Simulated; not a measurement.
```
Simulated STM of bismuthene, 3 layers, AB
1.0
     4.35073    0.00000    0.00000
    -2.17536    3.76784    0.00000
     0.00000    0.00000   27.83503
Bi
6
Direct
  0.66667 0.33333 0.30537
  0.33333 0.66667 0.36449
  0.00000 0.00000 0.45061
  0.66667 0.33333 0.50994
  0.66667 0.33333 0.63539
  0.33333 0.66667 0.69463
# method: plane-wave DFT, LDA, built-in PAW; Tersoff-Hamann images (and 1 further level or step)
# program: unnamed code
# settings of one run: cutoff 420 eV, 18×18×1 k-mesh, smearing width 0.05 eV, surface bismuthene, 3 layers, AB, biases (-1, -1.5, -2.5, 1, 1.5, 2.5) V, heights (3, 5) Å
# cost: 4 runs, 6 min in all on 2 threads of AMD EPYC 7R43, shared host (the runs of this entry)
# notes: The program’s warnings: xc potential rough in thin density. Spin-orbit coupling is left out, which matters for the bands of elements this heavy.
# work function: 4.04 eV
# filled states, sample bias -1 V, setpoint the mean density at 3 Å: corrugation 0.78 Å, highest over Bi
# filled states, sample bias -1 V, setpoint the mean density at 5 Å: corrugation 0.15 Å, highest over Bi
# filled states, sample bias -1.5 V, setpoint the mean density at 3 Å: corrugation 0.70 Å, highest over Bi
# filled states, sample bias -1.5 V, setpoint the mean density at 5 Å: corrugation 0.16 Å, highest over Bi
# filled states, sample bias -2.5 V, setpoint the mean density at 3 Å: corrugation 0.70 Å, highest over Bi
# filled states, sample bias -2.5 V, setpoint the mean density at 5 Å: corrugation 0.19 Å, highest over Bi
# empty states, sample bias +1 V, setpoint the mean density at 3 Å: corrugation 0.43 Å, highest over Bi
# empty states, sample bias +1 V, setpoint the mean density at 5 Å: corrugation 0.12 Å, highest over Bi
# empty states, sample bias +1.5 V, setpoint the mean density at 3 Å: corrugation 0.36 Å, highest over Bi
# empty states, sample bias +1.5 V, setpoint the mean density at 5 Å: corrugation 0.091 Å, highest over Bi
# empty states, sample bias +2.5 V, setpoint the mean density at 3 Å: corrugation 0.43 Å, highest over Bi
# empty states, sample bias +2.5 V, setpoint the mean density at 5 Å: corrugation 0.16 Å, highest over Bi
```

[Logs are printed without paths, hosts, clocks, repeated set-up lines and the standing remarks that a program may print on its own settings, such as how far it seeks lower states.]

[Hosts, paths, dates, database ids (printed as entryN), source tags and the programs' standing remarks are cut or masked in the printed files.]
